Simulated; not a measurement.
# Photoemission of the MXene Ti3N2 with Cl ends, part 4 of 6

Wanted: the XPS lines and the band structure of the MXene Ti3N2 with Cl ends.

DFT, PBE, plane-wave PAW, default files, scalar-relativistic (the session's first sound run).

So far, work function, upper face (eV): step 2 (relaxation) 4.25; step 3 (layer-resolved bands, DOS and potential) 4.25.

In doubt: the core-hole state may not be the lowest, which bears on core levels.

### 4. Core levels by total-energy differences

System of this step: Ti3N2Cl2. The cell holds 28 atoms: 8 Cl, 12 Ti and 8 N. Cell: a = 6.375 Å, b = 6.375 Å, c = 23.200 Å, α = 90.0°, β = 90.0°, γ = 120.0°. It derives from Ti3N2. How the cell was made: MXene sheet; termination: Cl; lattice typed at the start. Regions: L1, 4 atoms (4 Cl); L2, 4 atoms (4 Ti); L3, 4 atoms (4 N); in, 8 atoms (4 Ti and 4 N); rest, 8 atoms (4 Ti and 4 Cl). Vacuum lies along c.

XPS shifts tell sites apart. Each chosen atom gets a core hole in a self-consistent pass of its own, in a cell repeated 2×2×1 to part the hole from its images.

The input, input.yaml:

```yaml
crystal:
  lattice:
    - [6.3753063355, 0.0, 0.0]
    - [-3.1876531678, 5.5211772435, 0.0]
    - [0.0, 0.0, 23.2]
  atoms:
    - { symbol: Cl, position: [0.3333333333, 0.1666666667, 0.6676734977] }
    - { symbol: Cl, position: [0.3333333333, 0.6666666667, 0.6676734977] }
    - { symbol: Cl, position: [0.8333333333, 0.1666666667, 0.6676734977] }
    - { symbol: Cl, position: [0.8333333333, 0.6666666667, 0.6676734977] }
    - { symbol: Ti, position: [0.1666666667, 0.3333333333, 0.5930276896], spin: -0.6 }
    - { symbol: Ti, position: [0.1666666667, 0.8333333333, 0.5930276896], spin: -0.6 }
    - { symbol: Ti, position: [0.6666666667, 0.3333333333, 0.5930276896], spin: -0.6 }
    - { symbol: Ti, position: [0.6666666667, 0.8333333333, 0.5930276896], spin: -0.6 }
    - { symbol: "N", position: [0.0, 0.0, 0.553532839] }
    - { symbol: "N", position: [0.0, 0.5, 0.553532839] }
    - { symbol: "N", position: [0.5, 0.0, 0.553532839] }
    - { symbol: "N", position: [0.5, 0.5, 0.553532839] }
    - { symbol: Ti, position: [0.3333333333, 0.1666666667, 0.5], spin: -0.6 }
    - { symbol: Ti, position: [0.3333333333, 0.6666666667, 0.5], spin: -0.6 }
    - { symbol: Ti, position: [0.8333333333, 0.1666666667, 0.5], spin: -0.6 }
    - { symbol: Ti, position: [0.8333333333, 0.6666666667, 0.5], spin: -0.6 }
    - { symbol: "N", position: [0.1666666667, 0.3333333333, 0.446467161] }
    - { symbol: "N", position: [0.1666666667, 0.8333333333, 0.446467161] }
    - { symbol: "N", position: [0.6666666667, 0.3333333333, 0.446467161] }
    - { symbol: "N", position: [0.6666666667, 0.8333333333, 0.446467161] }
    - { symbol: Ti, position: [0.0, 0.0, 0.4069723104], spin: -0.6 }
    - { symbol: Ti, position: [0.0, 0.5, 0.4069723104], spin: -0.6 }
    - { symbol: Ti, position: [0.5, 0.0, 0.4069723104], spin: -0.6 }
    - { symbol: Ti, position: [0.5, 0.5, 0.4069723104], spin: -0.6 }
    - { symbol: Cl, position: [0.3333333333, 0.1666666667, 0.3323265023] }
    - { symbol: Cl, position: [0.3333333333, 0.6666666667, 0.3323265023] }
    - { symbol: Cl, position: [0.8333333333, 0.1666666667, 0.3323265023] }
    - { symbol: Cl, position: [0.8333333333, 0.6666666667, 0.3323265023] }
magnetization:
  spin_polarized: true
kpoints:
  mp_grid: { grid: [6, 6, 1] }
scf:
  occupations: { method: fermi_dirac, width: 0.05 }
  n_extra_bands: 8
hamiltonian:
  xc: pbe
  pseudopotentials: { kind: paw }
output:
  forces: true
  write_potential: true
  volumetric_format: []
  core_levels:
    shells: { Ti: "2p", Cl: "2p", "N": "1s" }
    counted_from: fermi_level
```

Run with:

```console
dft run input.yaml --threads 4 --pin off --max-ram 12288MiB --backend cpu --events-out ev --progress --plain --runs-dir out
```

Numbers of over 12 decimals in the logs are rounded to 6 here.

The log of the run:

```text
Warning: the band count 128 (scf.n_extra_bands) hosts the net moment |M| = 7.2000 μB (N_el = 240) but caps the reachable moment at 2·n_bands − N_el = 16.0000 μB, below the 152 bands that the automatic rule leaves for it — a moment growing past the seed, or the majority channel's smearing tail, pins there with fewer empty majority states than that count leaves; raise or omit scf.n_extra_bands unless the cap is intended
[...]
Crystal: 28 atoms, lattice volume = 816.621 Å³
Basis set: ecut = 420 eV, 16025 PW (Γ), exchange–correlation on 90×90×320 points (8 copies of the dense FFT grid, shifted against one another)
Bands: 128, of which v1, the nominal top of the filled ones, is band 120 counted from 1 (119 counted from 0)
Symmetry: 48 space group operations
[...]
k-points: 7 of 36
[...]
Starting moments: Σ|m| = 7.2 μB on 12 of 28 sites
[...]
SCF iter   1: F=—  HF=-41773.207602 eV  |F-HF|=—  |Δ(HF+E_count)|=         —  Δρ=5.33e-2 (↑4.16e-2 ↓5.33e-2)  dr2=1.38e2  dr2_m=2.00e0  M=-1.435 μB ∫|m|=2.012 μB  β_m=0.30  ethr=3.10e-3  ⟨swp⟩=8.9  Hψ=8507  notcnv=0
[...]
SCF iter   7: F=—  HF=-41748.900126 eV  |F-HF|=—  |Δ(HF+E_count)|=   2.19e-2  Δρ=3.29e-3 (↑3.29e-3 ↓3.19e-3)  dr2=7.69e-4  dr2_m=7.81e-2  M=-0.414 μB ∫|m|=0.635 μB  β_m=0.30  ethr=6.53e-7  ⟨swp⟩=3.0  Hψ=4054  notcnv=0
[...]
spin-set hold released at iteration 7 (site moments contracting): the magnetisation degrees of freedom join the quasi-Newton model from the next iteration; the mixer history was flushed
SCF iter   8: F=—  HF=-41748.913199 eV  |F-HF|=—  |Δ(HF+E_count)|=   1.31e-2  Δρ=2.55e-3 (↑2.55e-3 ↓2.49e-3)  dr2=3.03e-4  dr2_m=4.75e-2  M=-0.331 μB ∫|m|=0.516 μB  β_m=0.62  ethr=3.20e-7  ⟨swp⟩=2.3  Hψ=3190  notcnv=0
[...]
SCF iter  17: F=-41748.934856 eV  HF=-41748.934856 eV  |F-HF|=5.09e-11  |Δ(HF+E_count)|=  2.98e-10  Δρ=1.22e-7 (↑9.67e-8 ↓1.22e-7)  dr2=1.72e-10  dr2_m=7.19e-11  M=-0.000 μB ∫|m|=0.000 μB  ethr=1.17e-12  ⟨swp⟩=6.4  Hψ=11719  notcnv=0
SCF 1 converged in 17 iterations: F = -41748.934856 eV  dr2 = 1.72e-10
[...]
── core hole 1/4: 2p of Cl 0 ──
── 2p of Cl 0: 199.611 eV over the cell without the hole, in 14 iterations ──
── core hole 2/4: 2p of Ti 4 ──
── 2p of Ti 4: 454.462 eV over the cell without the hole, in 17 iterations ──
── core hole 3/4: 1s of N 8 ──
── 1s of N 8: 396.940 eV over the cell without the hole, in 16 iterations ──
── core hole 4/4: 2p of Ti 12 ──
── 2p of Ti 12: 454.780 eV over the cell without the hole, in 14 iterations ──
SCF converged after 17 iterations
Magnetization: -0.0000 μB (120.0000 up, 120.0000 down)
Absolute magnetization: 0.0000 μB (∫|ρ↑−ρ↓|, with the PAW one-centre terms)
[...]
Per-site moments (μB) at R_I (Å): [(3.052221758910892e-7, 1.042419), (3.052221759879568e-7, 1.042419), (3.0522217593401924e-7, 1.042419), (3.052221759556879e-7, 1.042419), (-1.8080194001983414e-6, 0.848048), (-1.80801940017679e-6, 0.848048), (-1.808019400210926e-6, 0.848048), (-1.80801940023908e-6, 0.848048), (-4.885540396884605e-7, 0.848048), (-4.885540395313711e-7, 0.848048), (-4.885540397076718e-7, 0.848048), (-4. [...]
Free energy (F): -41748.934856 eV
[...]
Internal energy: -41748.861881 eV  (E = F + TS)
E sigma→0 (E₀):  -41748.898369 eV
Entropy (-TS):   -0.072975 eV (-2.606 meV/atom)
Fermi energy:    3.517319 eV
[...]
--- Forces (eV/Å), atoms counted from 1 ---
  atom   1  Cl    -0.00000000     0.00000000    -0.00965529
  atom   2  Cl    -0.00000000     0.00000000    -0.00965529
  atom   3  Cl    -0.00000000     0.00000000    -0.00965529
  atom   4  Cl     0.00000000     0.00000000    -0.00965529
  atom   5  Ti    -0.00000000    -0.00000000     0.01566548
  atom   6  Ti    -0.00000000    -0.00000000     0.01566548
  atom   7  Ti    -0.00000000    -0.00000000     0.01566548
  atom   8  Ti    -0.00000000    -0.00000000     0.01566548
  atom   9  N      0.00000000     0.00000000     0.00530942
  atom  10  N      0.00000000     0.00000000     0.00530942
  atom  11  N     -0.00000000     0.00000000     0.00530942
  atom  12  N      0.00000000     0.00000000     0.00530942
  atom  13  Ti     0.00000000    -0.00000000     0.00000000
  atom  14  Ti    -0.00000000    -0.00000000     0.00000000
  atom  15  Ti     0.00000000    -0.00000000     0.00000000
  atom  16  Ti     0.00000000    -0.00000000     0.00000000
  atom  17  N      0.00000000    -0.00000000    -0.00530942
  atom  18  N     -0.00000000    -0.00000000    -0.00530942
  atom  19  N     -0.00000000    -0.00000000    -0.00530942
  atom  20  N     -0.00000000    -0.00000000    -0.00530942
  atom  21  Ti     0.00000000     0.00000000    -0.01566548
  atom  22  Ti     0.00000000     0.00000000    -0.01566548
  atom  23  Ti     0.00000000     0.00000000    -0.01566548
  atom  24  Ti     0.00000000     0.00000000    -0.01566548
  atom  25  Cl    -0.00000000    -0.00000000     0.00965529
  atom  26  Cl     0.00000000    -0.00000000     0.00965529
  atom  27  Cl    -0.00000000    -0.00000000     0.00965529
  atom  28  Cl    -0.00000000    -0.00000000     0.00965529
  max |Σ_I F_I| component: 4.51e-17 eV/Å
--- Band table (eV; the first three rows and the last of 14) ---
  k-point 0 ↑: bands = [... 116 lower, 2.5165, 3.6448, 3.6670, 3.6670, 3.7558, 3.7558, 3.7558, 4.3310, ... 4 higher]
  k-point 1 ↑: bands = [... 116 lower, 2.6498, 3.3528, 3.6592, 3.6592, 3.6937, 3.7541, 3.9660, 4.1200, ... 4 higher]
  k-point 2 ↑: bands = [... 116 lower, 2.9689, 3.2320, 3.2387, 3.2387, 3.4910, 3.8066, 3.8121, 3.8121, ... 4 higher]
  k-point 6 ↓: bands = [... 116 lower, 2.4353, 2.4353, 3.1867, 3.1867, 3.2380, 3.8524, 3.8524, 3.8524, ... 4 higher]
--- Core levels from the Fermi level (as output.core_levels.counted_from types it; a hole's nearest image at 6.4 Å) ---
  atom         alike  shell      binding/eV   shift/eV difference/eV images/eV   SCF
  Cl 0             8     2p         199.611     +0.000       199.611         –    14
  Ti 4             8     2p         454.462     +0.000       454.462         –    17
  N 8              8     1s         396.940     +0.000       396.940         –    16
  Ti 12            4     2p         454.780     +0.318       454.780         –    14
  the dataset of Cl with a 2p hole: scattering error 0.000 eV (0.001 eV in the local channel); free atom: scalar-relativistic, large and small components
  the two lines of Cl's 2p: 2p1/2 +1.086 eV and 2p3/2 -0.543 eV off its levels, 1 : 2 in strength
  the dataset of Ti with a 2p hole: scattering error 0.003 eV; free atom: scalar-relativistic, large and small components
  the two lines of Ti's 2p: 2p1/2 +3.743 eV and 2p3/2 -1.871 eV off its levels, 1 : 2 in strength
  the dataset of N with a 1s hole: scattering error 0.002 eV (0.002 eV in the local channel); free atom: scalar-relativistic, large and small components
  Cl 0 2p: seeded_moment_not_kept
  N 8 1s: seeded_moment_not_kept
  Ti 12 2p: seeded_moment_not_kept
```

Wall time 4.9 min (4 threads of Arm Neoverse V2, shared host); peak memory 3.5 GiB; 19 min of CPU time.

Numbers from this step:

| Property | Result |
| --- | --- |
| free energy | -41748.9349 eV |
| energy at zero smearing | -41748.8984 eV |
| smearing term TS | 0.07297 eV |
| symmetry operations | 48 |

Each level is the free energy with the hole less that without it. The electron goes to the Fermi level, so the difference is a binding energy from E_F. The hole's nearest image is 6.4 Å away.

```
atom       region  shell  level (eV)  shift (eV)  potential at nucleus, shift (V)     j lines (eV)                  doubts
 Cl1      layer 1     2p      199.61           -                            +0.00  200.70 / 199.07  seeded moment not kept
 Ti5      layer 2     2p      454.46       -0.32                            +0.26  458.20 / 452.59                       -
  N9      layer 3     1s      396.94           -                            +0.00                -  seeded moment not kept
Ti13  inner group     2p      454.78       +0.00                            +0.00  458.52 / 452.91  seeded moment not kept
```

Levels of p, d and f shells are means over their two j lines, weighted by degeneracy; the splitting comes from the atom's own solve. Shifts count from the last listed atom of each element. A higher potential at the nucleus binds core electrons more tightly, so that column is a rough initial-state shift.

The Ti 2p lines of the listed atoms alone (other atoms of the cell aren't counted), as Gaussians 0.3 eV wide, no depth weighting. Intensity against Ti 2p level; read off at these points:

```
Ti 2p level (eV)  intensity (%)
          452.00        0.00252
          452.20          0.927
          452.40           31.1
          452.60           99.2
          452.80           90.9
          452.88           99.6
          453.00           74.1
          453.20           7.29
          453.40         0.0632
          453.60              0
          453.80              0
          454.00              0
          454.20              0
          454.40              0
          454.60              0
          454.80              0
          455.00              0
          455.20              0
          455.40              0
          455.60              0
          455.80              0
          456.00              0
          456.20              0
          456.40              0
          456.60              0
          456.80              0
          457.00              0
          457.20              0
          457.40              0
          457.60         7.1e-4
          457.80          0.335
          458.00           13.2
          458.20           49.1
          458.23           50.0
          458.40           44.7
          458.60           39.9
          458.80           4.62
          459.00         0.0493
          459.20              0
```

No moment survives the cycle: this start ends non-magnetic.

(Part 4 of 6 ends here.)

[Logs are printed without paths, hosts, clocks, repeated set-up lines and the standing remarks that a program may print on its own settings, such as how far it seeks lower states.]

[Hosts, paths, dates, database ids (printed as entryN), source tags and the programs' standing remarks are cut or masked in the printed files.]

[Maps of the electrostatic potential energy from the program leave out the sawtooth potential of an applied field or a dipole correction, so their vacuum need not be flat; work functions include it.]
